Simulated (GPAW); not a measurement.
# Quasiparticle gap of SnTe (puckered monolayer (GeS type)) in GPAW, part 2 of 2

Aim: the G0W0 gap of SnTe (puckered monolayer (GeS type)) on LDA, step by step.

GPAW 26.7.0; LDA and many-body steps on it, plane waves. Known limits of the many-body steps: not at the basis limit; no spin-orbit coupling.

So far. Step 4 (Bands along the symmetry lines): The gap is 0.643 eV, −0.060 eV from the run before at this level. Step 5 (Empty states on the mesh, 6×6×1 mesh, 447 bands): On this mesh the gap is 1.089 eV. The earlier step found 0.703 eV, so this mesh misses an edge.

## Step 6: Screening and self-energy, 6×6×1 mesh, 203 bands, screening to 48 eV

Now the one-shot GW correction: screening in the RPA, then the self-energy of the levels asked for.

This step: G0W0 on LDA, plane waves, PAW.

Input file run.py:

```python
import json
import numpy as np
from gpaw.mpi import world
from gpaw.response.g0w0 import G0W0

gw = G0W0('full.gpw',
    filename='gw',
    kpts=[0, 6, 8],
    bands=(18, 22),
    ecut=48,
    nbands=203,
    truncation='2D',
    integrate_gamma='sphere',
    q0_correction=True,
    frequencies={'type': 'nonlinear', 'domega0': 0.15, 'omega2': 15.0},
    eta=0.1,
    nblocksmax=True)
gw.calculate()
res = {mode: {k: v for k, v in r.items() if k != 'sigma_eskwn'}
       for mode, r in gw.all_results.items()}

if world.rank == 0:
    with open('result.json', 'w') as f:
        json.dump(res, f, default=lambda x: x.tolist())
```

Started as:

```bash
$ mpirun -n 16 gpaw python run.py
```

Numbers of over 12 decimals in the logs are rounded to 6 here.

What it wrote:

```text
Using integrator: PointIntegrator
NonLinearFrequencyDescriptor(from 0.000 to 64.950 eV, 156 points)
Nonperiodic BCs:  [False False  True]
Using integrator: PointIntegrator
NonLinearFrequencyDescriptor(from 0.000 to 64.950 eV, 156 points)
Nonperiodic BCs:  [False False  True]
Applying analytical 2D correction to W:
    Evaluating Gamma point contribution to W on a 17x17x1 grid
  ___  _ _ _
 |   || | | |
 | | || | | |
 |__ ||_____|
 |___|

BZ k-points: Symmetries present (total): 2

  [... matrices ...]
36 k-points: 6 x 6 x 1 Monkhorst-Pack grid + [1/12,1/12,0.000000]
16 k-points in the irreducible part of the Brillouin zone
       k-points in crystal coordinates                weights
   0:     0.00000000    0.00000000    0.00000000          1/36
   1:     0.00000000    0.16666667    0.00000000          2/36
   2:     0.00000000    0.33333333    0.00000000          2/36
   3:     0.00000000    0.50000000    0.00000000          1/36
   4:     0.16666667    0.00000000    0.00000000          2/36
   5:     0.16666667    0.16666667    0.00000000          4/36
   6:     0.16666667    0.33333333    0.00000000          4/36
   7:     0.16666667    0.50000000    0.00000000          2/36
   8:     0.33333333    0.00000000    0.00000000          2/36
   9:     0.33333333    0.16666667    0.00000000          4/36
          ...
  15:     0.50000000    0.50000000    0.00000000          1/36

Distributing spins, k-points and bands (1 x 3 x 4) over 2 processes
Number of blocks: 8

Quasi particle states:
k-points (IBZ indices): [0, 6, 8]
Band range: (18, 22)
  [... matrices ...]
Computational parameters:
Plane wave cut-off: 48 eV
Number of bands: 203
Coulomb cutoff: 2D
Broadening: 0.1 eV

fxc modes: GW
Kernel: RPA
Using full-frequency real axis integration
Summing all q:

Calculating screened Coulomb potential
2D Coulomb truncation
NonLinearFrequencyDescriptor(from 0.000 to 64.950 eV, 156 points)
Removing empty qpoint cache files...

Calculating chi0 body with:
    Ground state adapter containing:
    Number of spins: 1
    Number of kpoints: 36
    Number of irreducible kpoints: 16
    Number of completely occupied states: 20
    Number of partially occupied states: 20
    Occupied states memory: 12.3046875 M / cpu

    Linear response parametrization:
    q_c: [1.3877787807814457e-17, 1.3877787807814457e-17, 0.0]
    Number of frequency points: 156
    Planewave cutoff: 48.0
    Number of bands: 203
    Number of planewaves: 219
    Broadening (eta): 0.1
    comm.size: 16
    kncomm.size: 2
    blockcomm.size: 8

    Memory estimate of potentially large arrays:
        chi0_wGG: 14.270622 M / cpu
Integrating chi0 body.

Symmetries of q_c:
    Direct symmetries (Uq -> q): 2
    Indirect symmetries (TUq -> q): 2
In total 4 allowed symmetries.

  [... matrices ...]
16 groups of equivalent kpoints. 55.555556% reduction.

Integral kind: spectral function
Integrating chi0 head and wings.

Symmetries of q_c:
    Direct symmetries (Uq -> q): 2
    Indirect symmetries (TUq -> q): 2
In total 4 allowed symmetries.

  [... matrices ...]
16 groups of equivalent kpoints. 55.555556% reduction.

Integral kind: spectral function wings

Calculating chi0 body with:
    Ground state adapter containing:
    Number of spins: 1
    Number of kpoints: 36
    Number of irreducible kpoints: 16
    Number of completely occupied states: 20
    Number of partially occupied states: 20
[... the further q-points ...]

Results:
f:      Occupation numbers
eps:     KS-eigenvalues [eV]
vxc:     KS vxc [eV]
exx:     Exact exchange [eV]
sigma:   Self-energies [eV]
dsigma:  Self-energy derivatives
Z:       Renormalization factors
qp:      QP-energies [eV]

k-point 0 (0): (0.000, 0.000, 0.000)                GW
band       f     eps     vxc     exx   sigma  dsigma       Z      qp
                                                                   GW
  18   1.000  -1.628 -13.501 -15.271   1.927  -0.469   0.681  -1.521
  19   1.000  -0.742 -13.440 -14.837   1.494  -0.436   0.696  -0.675
  20   0.000   1.753 -10.353  -6.512  -3.024  -0.433   0.698   2.323
  21   0.000   3.185  -9.342  -5.345  -3.561  -0.398   0.715   3.498

k-point 1 (6): (0.167, 0.333, 0.000)                GW
band       f     eps     vxc     exx   sigma  dsigma       Z      qp
                                                                   GW
  18   1.000  -0.834 -13.157 -13.579   0.732  -0.431   0.699  -0.617
  19   1.000   0.091 -14.503 -14.820   0.749  -0.409   0.710   0.398
  20   0.000   1.397 -12.435  -8.921  -2.607  -0.403   0.713   2.043
  21   0.000   1.880 -10.037  -6.224  -3.037  -0.428   0.700   2.424

k-point 2 (8): (0.333, 0.000, 0.000)                GW
band       f     eps     vxc     exx   sigma  dsigma       Z      qp
                                                                   GW
  18   1.000  -0.845 -13.315 -13.989   0.940  -0.444   0.692  -0.661
  19   1.000   0.307 -14.356 -14.052   0.262  -0.394   0.717   0.713
  20   0.000   1.611 -12.593  -9.145  -2.549  -0.400   0.714   2.253
  21   0.000   1.656 -10.018  -6.231  -2.998  -0.401   0.714   2.220
```

Run time: 2.6 min. Hardware: 16 MPI ranks of AMD EPYC 7R43, shared host; peak memory 6.6 GiB; 40 min of CPU time.

This step gave:

```yaml
g0w0_gap_on_the_points_computed: 1.330 eV
least_direct_g0w0_gap_on_the_computed_points: 1.506 eV
z_at_the_valence_top: 0.7172
z_at_the_conduction_bottom: 0.7129
starting_gap_on_the_mesh: 1.089 eV
k_of_the_valence_top: 0.3333, 0, 0
k_of_the_conduction_bottom: 0.1667, 0.3333, 0
```

The gap on the mesh goes from 1.09 eV to 1.33 eV, a correction of +0.24 eV. The start differs from the 0.70 eV found before because the two sample other k points.

Limits: finite bands, cutoff and mesh; no spin-orbit coupling. v1 is the top filled band, c1 the lowest empty one. The levels before and after the correction (eV, zero at the valence-band top of each column):

```csv
,conduction bottom,valence top
Kohn-Sham,1.09,0.00
G0W0,1.33,0.00
```

```csv
,level,energy (eV)
Kohn-Sham,(0.167 0.333 0) v2,-1.141
Kohn-Sham,(0.167 0.333 0) v1,-0.216
Kohn-Sham,(0.167 0.333 0) c1,1.089
Kohn-Sham,(0.167 0.333 0) c2,1.573
Kohn-Sham,(0.333 0 0) v2,-1.153
Kohn-Sham,(0.333 0 0) v1,0.000
Kohn-Sham,(0.333 0 0) c1,1.303
Kohn-Sham,(0.333 0 0) c2,1.349
G0W0,(0.167 0.333 0) v2,-1.330
G0W0,(0.167 0.333 0) v1,-0.315
G0W0,(0.167 0.333 0) c1,1.330
G0W0,(0.167 0.333 0) c2,1.710
G0W0,(0.333 0 0) v2,-1.374
G0W0,(0.333 0 0) v1,0.000
G0W0,(0.333 0 0) c1,1.540
G0W0,(0.333 0 0) c2,1.506
```

## Step 7: Where the time went

Times are wall times on 16 MPI ranks of AMD EPYC 7R43, shared host, good to a factor of about two.

```csv
step,time,share,memory (GiB)
relaxation,2.7 min,29 %,5.4
ground state,13 s,2 %,3.4
bands along the symmetry lines,14 s,3 %,3.2
empty states on the mesh,3.4 min,37 %,37
screening and self-energy,2.6 min,28 %,6.6
```

## Step 8: What came out

| Quantity | Value |
| --- | --- |
| LDA gap | 0.64 eV, indirect (only 39 meV under the direct gap) |
| G0W0 gap on the mesh | 1.33 eV |
| G0W0 gap over the zone (rigid shift) | 0.88 eV |
| GW settings | 6×6×1 mesh, 203 bands, screening to 48 eV, full frequency, Hilbert transform |
| known limits | not at the basis limit; no spin-orbit coupling |

In words: G0W0 moves the gap on the mesh from 1.09 eV to 1.33 eV (+0.24 eV), with Z of 0.72 and 0.71 at the edges. The mesh misses the band edges by 0.45 eV in all; a rigid shift gives 0.88 eV for the zone. Only 3 of the mesh's irreducible points were corrected, so a valley elsewhere could overtake. Against experiment, by G0W0@LDA: the gap of 0.88 eV lies −0.79 eV from the measured 1.67 eV (electronic, 1.8 K, on graphene on 6H-SiC(0001), 2021). The computed sheet is free-standing; a substrate or cover screens it further and lowers both gap and binding, while the exciton line moves little. The calculation has static nuclei and no excitons; a measured gap holds zero-point and thermal motion, which mostly lowers it. With atoms this heavy the missing spin-orbit coupling can matter too. Bands and cutoff are finite, so the gap is not at the basis limit. The miss can reach some tenths of an eV and take either sign; the mesh is an error of its own. These stock PAW sets were not made for GW; the filled d or f shell of Te lies in the frozen core, which bears on start and correction. In the G0W0 run levels were corrected at 3 k points alone, so a gap called «on the mesh» is the least over those, and an edge elsewhere would be missed. A denser mesh or path gives a starting gap of 0.64 eV: the GW mesh misses a band edge, so its gaps are not the fundamental one.

[Paths, hosts, dates, memory and timing lines, banners, echoed tables and standing remarks are left out of the program output.]

[Logs are printed without paths, hosts, clocks, repeated set-up lines and the standing remarks that a program may print on its own settings, such as how far it seeks lower states.]

[Runs of the session that timed out or met a known fault of the program may be left out.]

[Hosts, paths, dates, database ids (printed as entryN), source tags and the programs' standing remarks are cut or masked in the printed files.]
